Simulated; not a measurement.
# Au(111) / 3 × (3 Pt(111), 3 Au(111)) / Au(111): do interface resistances add?, part 2 of 2

Wanted: transmission through repeats of Au(111) / 3 × (3 Pt(111), 3 Au(111)) / Au(111).

unnamed code; plane-wave DFT, PBE, PAW files; ballistic transport by layer matching (Landauer), zero bias.

So far, transmission per spin nearest the Fermi level: step 2 (with 3 films) 0.519; step 3 (29 atoms, bilayers 4) 0.494.

## Step 4: With 5 films, bilayers 5

The stack now holds 5 films; the k-mesh follows the cell, and the energies span -0.27 to 0.27 eV.

System of this step: Au(111) / 5 × (3 Pt(111), 3 Au(111)) / Au(111). The cell holds 35 atoms: 20 Au and 15 Pt. Cell: a = 2.884 Å, b = 2.884 Å, c = 78.517 Å, α = 88.9°, β = 91.1°, γ = 120.0°. It derives from Au and Pt. Regions: lead, 8 atoms (8 Au); films, 27 atoms (15 Pt and 12 Au). The structure is stacked along c, and the current runs across the ab planes.

input.yaml

```yaml
crystal:
  lattice:
    - [2.8837582304, 0.0, 0.0]
    - [-1.4418791152, 2.4974078859, 0.0]
    - [-1.4418791152, 0.8324692953, 78.4995013945]
  atoms:
    - { symbol: Au, position: [0.0049991373, 0.9950008627, 0.014997412] }
    - { symbol: Au, position: [0.3483307454, 0.6516692546, 0.0449922361] }
    - { symbol: Au, position: [0.6916623534, 0.3083376466, 0.0749870602] }
    - { symbol: Au, position: [0.0349939614, 0.9650060386, 0.1049818843] }
    - { symbol: Pt, position: [0.3777720268, 0.6222279732, 0.1333160803] }
    - { symbol: Pt, position: [0.7199965494, 0.2800034506, 0.1599896482] }
    - { symbol: Pt, position: [0.062221072, 0.937778928, 0.1866632161] }
    - { symbol: Au, position: [0.4049991373, 0.5950008627, 0.214997412] }
[... 23 atom lines left out ...]
    - { symbol: Au, position: [0.6316727052, 0.3683272948, 0.8950181157] }
    - { symbol: Au, position: [0.9750043133, 0.0249956867, 0.9250129398] }
    - { symbol: Au, position: [0.3183359213, 0.6816640787, 0.9550077639] }
    - { symbol: Au, position: [0.6616675293, 0.3383324707, 0.985002588] }
kpoints:
  mp_grid: { grid: [15, 15, 1] }
hamiltonian:
  xc: pbe
scf:
  occupations: { method: fermi_dirac, width: 0.1 }
output:
  transmission:
    leads: [[0, 1]]
    kmesh: [30, 30]
    e_range: [-0.27, 0.27]
    de: 0.036
  write_potential: true
  write_density: true
  volumetric_format: npy
```

On the command line:

```console
> dft run input.yaml --threads 4 --pin off --max-ram 8192MiB --backend cpu --events-out ev --progress --plain --runs-dir out
```

Run time: 24 min. Hardware: 4 threads of Arm Neoverse N1, shared host; peak memory 6.6 GiB.

Numbers from this step:

```yaml
free_energy: -450829.9533 eV
energy_at_zero_smearing: -450829.4772 eV
fermi_energy: 21.76 eV
conductance_of_the_junction: 5.36e14 S/m²
junction_conductance_per_cell: 0.4978 G₀
estimated_errors_of_the_junction_s_conductance: 0.9, 0.5, 7.5, 12.1, 0.8 % (energy step, band edges, k-mesh, leads' steps, distance from neutral)
area_resistance_that_the_stack_adds_contact_term_taken_off_spin_by_spin: 0.6974 fΩ m²
```

Per spin. The transmission, zone mean by energy, zero at the Fermi level:

```
energy (eV)  transmission, zone mean
     -0.270                    0.502
     -0.234                    0.495
     -0.198                    0.492
     -0.162                    0.516
     -0.126                    0.520
     -0.090                    0.524
     -0.054                    0.492
     -0.018                    0.480
      0.018                    0.488
      0.054                    0.532
      0.090                    0.517
      0.126                    0.515
      0.162                    0.516
      0.198                    0.552
      0.234                    0.579
      0.270                    0.582
```

The conductance of the junction is 5.4e14 S/m², 2.3 % under the 5.5e14 S/m² of the last finished run, within the error estimates, leads' steps apart, of 7.1 and 7.5 %. The estimate from the leads' steps, 12 %, is larger still.

## Step 5: Cost and result by level

Times are for 4 threads of Arm Neoverse N1, shared host. Results by setting:

```
no.  bilayers  area resistance that the stack adds (contact term taken off, spin by spin) (fΩ m²)  conductance of the junction (S/m²)    time  memory (GiB)
  1         3                                                                              0.6044                             5.64e14  37 min           4.5
  2         4                                                                              0.6542                             5.48e14  17 min           6.6
  3         5                                                                              0.6974                             5.36e14  24 min           6.6
```

## Step 6: With 4 films

A repeat with a changed input, to see how far the result depends on it.

This step: plane-wave DFT, PBE, PAW files; ballistic transport by layer matching (Landauer), zero bias; changed: scf.eigensolver.kind = "davidson", hamiltonian.dispersion = "d3bj".

System of this step: Au(111) / 4 × (3 Pt(111), 3 Au(111)) / Au(111). The cell holds 29 atoms: 17 Au and 12 Pt. Its edges and angles: a = 2.884 Å, b = 2.884 Å, c = 65.175 Å, α = 88.7°, β = 91.3°, γ = 120.0°. It derives from Au and Pt. Regions: lead, 8 atoms (8 Au); films, 21 atoms (12 Pt and 9 Au). The structure is stacked along c, and the current runs across the ab planes.

input.yaml

```yaml
crystal:
  lattice:
    - [2.8837582304, 0.0, 0.0]
    - [-1.4418791152, 2.4974078859, 0.0]
    - [-1.4418791152, 0.8324692953, 65.1541798509]
  atoms:
    - { symbol: Au, position: [0.0060230946, 0.9939769054, 0.0180692838] }
    - { symbol: Au, position: [0.3514026172, 0.6485973828, 0.0542078515] }
    - { symbol: Au, position: [0.6967821397, 0.3032178603, 0.0903464191] }
    - { symbol: Au, position: [0.0421616622, 0.9578383378, 0.1264849867] }
    - { symbol: Pt, position: [0.3868742617, 0.6131257383, 0.1606227851] }
    - { symbol: Pt, position: [0.7309199381, 0.2690800619, 0.1927598143] }
    - { symbol: Pt, position: [0.0749656145, 0.9250343855, 0.2248968435] }
    - { symbol: Au, position: [0.419678214, 0.580321786, 0.2590346419] }
[... 17 atom lines left out ...]
    - { symbol: Au, position: [0.6245050044, 0.3754949956, 0.8735150133] }
    - { symbol: Au, position: [0.969884527, 0.030115473, 0.9096535809] }
    - { symbol: Au, position: [0.3152640495, 0.6847359505, 0.9457921485] }
    - { symbol: Au, position: [0.6606435721, 0.3393564279, 0.9819307162] }
kpoints:
  mp_grid: { grid: [15, 15, 1] }
hamiltonian:
  xc: pbe
  dispersion: d3bj
scf:
  occupations: { method: fermi_dirac, width: 0.1 }
  eigensolver: { kind: davidson }
output:
  transmission:
    leads: [[0, 1]]
    kmesh: [30, 30]
    e_range: [-0.27, 0.27]
    de: 0.036
  write_potential: true
  write_density: true
  volumetric_format: npy
```

It took 21 min on 4 threads; peak memory 6.5 GiB; 79 min of CPU time.

This step gave:

```
free energy                                                                : -373833.9379 eV
energy at zero smearing                                                    : -373833.5535 eV
Fermi energy                                                               : 21.73 eV
conductance of the junction                                                : 5.48e14 S/m²
junction conductance per cell                                              : 0.5095 G₀
estimated errors of the junction's conductance                             : 0, 0.1, 7.1, 9.8, 0.8 % (energy step, band edges, k-mesh, leads' steps, distance from neutral)
area resistance that the stack adds (contact term taken off, spin by spin) : 0.6542 fΩ m²
```

Per spin. Transmission, zone mean against energy, zero at the Fermi level:

```
energy (eV)  transmission, zone mean
     -0.270                    0.503
     -0.234                    0.506
     -0.198                    0.498
     -0.162                    0.515
     -0.126                    0.529
     -0.090                    0.534
     -0.054                    0.501
     -0.018                    0.494
      0.018                    0.485
      0.054                    0.576
      0.090                    0.511
      0.126                    0.521
      0.162                    0.541
      0.198                    0.559
      0.234                    0.578
      0.270                    0.582
```

The conductance of the junction is unchanged within 0.05 %.

## Step 7: Results

```
area resistance, 3 films : 0.604 fΩ m²
area resistance, 4 films : 0.654 fΩ m²
area resistance, 5 films : 0.697 fΩ m²
```

The stack adds 0.60 fΩ m² with 3 films and 0.70 fΩ m² with 5. From 4 films on no step exceeds the two runs' error estimates together, so further interfaces add little that these runs resolve. Atoms sit on ideal sites and aren't relaxed. Spin-orbit coupling is left out, which matters for Au and Pt. Pt(111) is stretched by 4.0 % in plane to fit Au(111), at its own atomic volume.

[Logs are printed without paths, hosts, clocks, repeated set-up lines and the standing remarks that a program may print on its own settings, such as how far it seeks lower states.]

[Hosts, paths, dates, database ids (printed as entryN), source tags and the programs' standing remarks are cut or masked in the printed files.]
